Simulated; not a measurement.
Records of electronic-structure calculations.

Localised basis functions on h-BN/1T-TaS2 heterobilayer (59 atoms). The cell holds 59 atoms: 16 B, 16 N, 9 Ta and 18 S. Cell: a = 10.048 Å, b = 10.048 Å, c = 18.370 Å, α = 90.0°, β = 90.0°, γ = 120.0°. It derives from BN and TaS2. 16 cells of h-BN (a = 2.504 A, strained +0.32 %) and 9 cells of 1T-TaS2 (a = 3.36 A, -0.32 %) on one hexagonal cell, twist 0.00 deg; facing atoms 3.31 A apart; 12 A of vacuum; displaced by a Gaussian of 0.01 A. Regions: layer 1, 32 atoms (16 B and 16 N); layer 2, 27 atoms (9 Ta and 18 S). Vacuum lies along c. The calculation used Kohn-Sham DFT, PBE+D3(BJ), PAW (set soft_2), plane waves (and 2 further levels or steps), with cutoff 420 eV, 2×2×1 k-mesh, Gaussian occupations, smearing width 0.025 eV, threads 4, repeats 1×1×1 in one of its runs. The free energy per atom is -1938.0587 eV/atom and the r.m.s. force component is 0.3133 eV/Å. The wall time of the 6 DFT runs is 13 min. It took 7 runs, 13 min in all on 4 threads of Arm Neoverse V2, shared host (the runs of this entry). Against plane waves at 420 eV, the forces differ by 0.58 meV/Å (0.19 %) with support functions medium, and by 0.30 meV/Å in the closest run (support functions medium, radius 4.09 Å). At 59 atoms the fastest of the runs at a preset level, support functions low, takes roughly 1.5 times the time of plane waves (whose run also made extra analyses, so the like-for-like ratio is larger), in 19 SCF cycles against 20. This run has no spin polarisation although its electron count is odd. The program's warnings: xc potential rough in thin density. 12 levels are partly filled, by over 2 % (on the run's k-points): no clear gap opens at this level. Levels of broken or missing bonds inside a gap of the host would look the same. The geometry was built by rule, was displaced at random and isn't relaxed at this level: its force components are 0.31 eV/Å r.m.s. Beside vacuum, support functions can miss their usual error bounds without a warning. No spin–orbit coupling is included, so levels derived from the heavy atoms are approximate.

[Hosts, paths, dates, database ids (printed as entryN), source tags and the programs' standing remarks are cut or masked in the printed files.]
